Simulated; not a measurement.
Records of electronic-structure calculations.

```
! title: 1T-VS2 monolayer in a perpendicular field
! method: plane-wave DFT, PBE-D3(BJ), built-in PAW (and 1 further level or step)
! program: unnamed code
! settings of one run: cutoff 420 eV, 18×18×1 k-mesh, smearing width 0.02585 eV, collinear spin, 1 layers, stack 1T-VS2 monolayer, starting moments -0.01 0.19 -0.01 μB
! cost: 4 runs, 82 s in all on 2 threads of Intel Xeon Platinum 8488C (Sapphire Rapids), shared host (the runs of this entry)
! notes: The run is spin-polarised, with a total moment of 0.40 μB a cell (absolute 0.51). The program’s warnings: xc potential rough in thin density.
! gap without field: none
! work function, upper face: 5.44 eV
! equivalent conductor thickness, atoms held: 5.00 Å
CELL_PARAMETERS angstrom
3.14078 0.00000 0.00000
-1.57039 2.72000 0.00000
0.00000 0.00000 20.95365
ATOMIC_POSITIONS crystal
S 0.66667 0.33333 0.42952
V 0.00000 0.00000 0.50000
S 0.33333 0.66667 0.57048
```

```
! title: 1T-ZnF2 monolayer in a perpendicular field
! method: plane-wave DFT, PBE-D3(BJ), built-in PAW (and 1 further level or step)
! program: unnamed code
! settings of one run: cutoff 420 eV, 24×24×1 k-mesh, smearing width 0.02585 eV, 1 layers, stack 1T-ZnF2 monolayer
! cost: 4 runs, 95 s in all on 2 threads of Intel Xeon Platinum 8488C (Sapphire Rapids), shared host (the runs of this entry)
! notes: The program’s warnings: xc potential rough in thin density. Semilocal functionals give gaps that are too small, and excitons are not included.
! gap without field: 4.56 eV
! ionisation energy, upper face: 9.06 eV
! electron affinity, upper face: 4.50 eV
! equivalent conductor thickness, atoms held: 2.33 Å
CELL_PARAMETERS angstrom
3.15931 0.00000 0.00000
-1.57966 2.73604 0.00000
0.00000 0.00000 19.97172
ATOMIC_POSITIONS crystal
F 0.66667 0.33333 0.45064
Zn 0.00000 0.00000 0.50000
F 0.33333 0.66667 0.54936
```

[Logs are printed without paths, hosts, clocks, repeated set-up lines and the standing remarks that a program may print on its own settings, such as how far it seeks lower states.]

[Hosts, paths, dates, database ids (printed as entryN), source tags and the programs' standing remarks are cut or masked in the printed files.]

[Maps of the electrostatic potential energy from the program leave out the sawtooth potential of an applied field or a dipole correction, so their vacuum need not be flat; planar profiles and work functions include it.]
